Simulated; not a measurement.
Records of electronic-structure calculations.

## Simulated STM of Rh(100)-c(2x2)-Sb, hollow site

The cell holds 9 atoms: 8 Rh and 1 Sb. Cell: a = 3.800 Å, b = 3.800 Å, c = 24.845 Å, α = 90.0°, β = 90.0°, γ = 90.0°. Vacuum lies along c.

- method: plane-wave DFT, PBE-D3(BJ), built-in PAW; Tersoff-Hamann images (and 3 further levels or steps)
- program: unnamed code
- settings of one run: cutoff 420 eV, 16×16×1 k-mesh, Fermi-Dirac occupations, smearing width 0.05 eV, surface Rh(100)-c(2x2)-Sb, hollow site, biases (-0.3, -1, -2, 0.3, 1, 2) V, heights (3, 5) Å
- cost: 6 runs, 4.2 min in all on 4 threads of Intel Xeon Platinum 8488C (Sapphire Rapids), shared host (the runs of this entry)
- notes: The program’s warnings: xc potential rough in thin density. The in-plane cell was held at the value typed in, not relaxed. Spin-orbit coupling is left out, which matters for the bands of elements this heavy.
- work function: 4.44 eV
- filled states, sample bias -0.3 V, setpoint the mean density at 3 Å: corrugation 0.87 Å, highest over Sb
- filled states, sample bias -0.3 V, setpoint the mean density at 5 Å: corrugation 0.24 Å, highest over Sb
- filled states, sample bias -1 V, setpoint the mean density at 3 Å: corrugation 0.87 Å, highest over Sb
- filled states, sample bias -1 V, setpoint the mean density at 5 Å: corrugation 0.23 Å, highest over Sb
- filled states, sample bias -2 V, setpoint the mean density at 3 Å: corrugation 0.91 Å, highest over Sb
- filled states, sample bias -2 V, setpoint the mean density at 5 Å: corrugation 0.24 Å, highest over Sb
- empty states, sample bias +0.3 V, setpoint the mean density at 3 Å: corrugation 0.68 Å, highest over Sb
- empty states, sample bias +0.3 V, setpoint the mean density at 5 Å: corrugation 0.20 Å, highest over Sb
- empty states, sample bias +1 V, setpoint the mean density at 3 Å: corrugation 0.55 Å, highest over Sb
- empty states, sample bias +1 V, setpoint the mean density at 5 Å: corrugation 0.14 Å, highest over Sb
- empty states, sample bias +2 V, setpoint the mean density at 3 Å: corrugation 0.42 Å, highest over Sb
- empty states, sample bias +2 V, setpoint the mean density at 5 Å: corrugation 0.084 Å, highest over Sb

The bright spots lie over Sb in the filled states and over Sb in the empty states, with corrugations from 0.084 to 0.91 Å. Between 3 and 5 Å the density falls as exp(−2κz) with κ from 0.97 to 1.22 Å⁻¹, so the current drops by a factor of 6.9 to 12 per ångström.

[Hosts, paths, dates, database ids (printed as entryN), source tags and the programs' standing remarks are cut or masked in the printed files.]
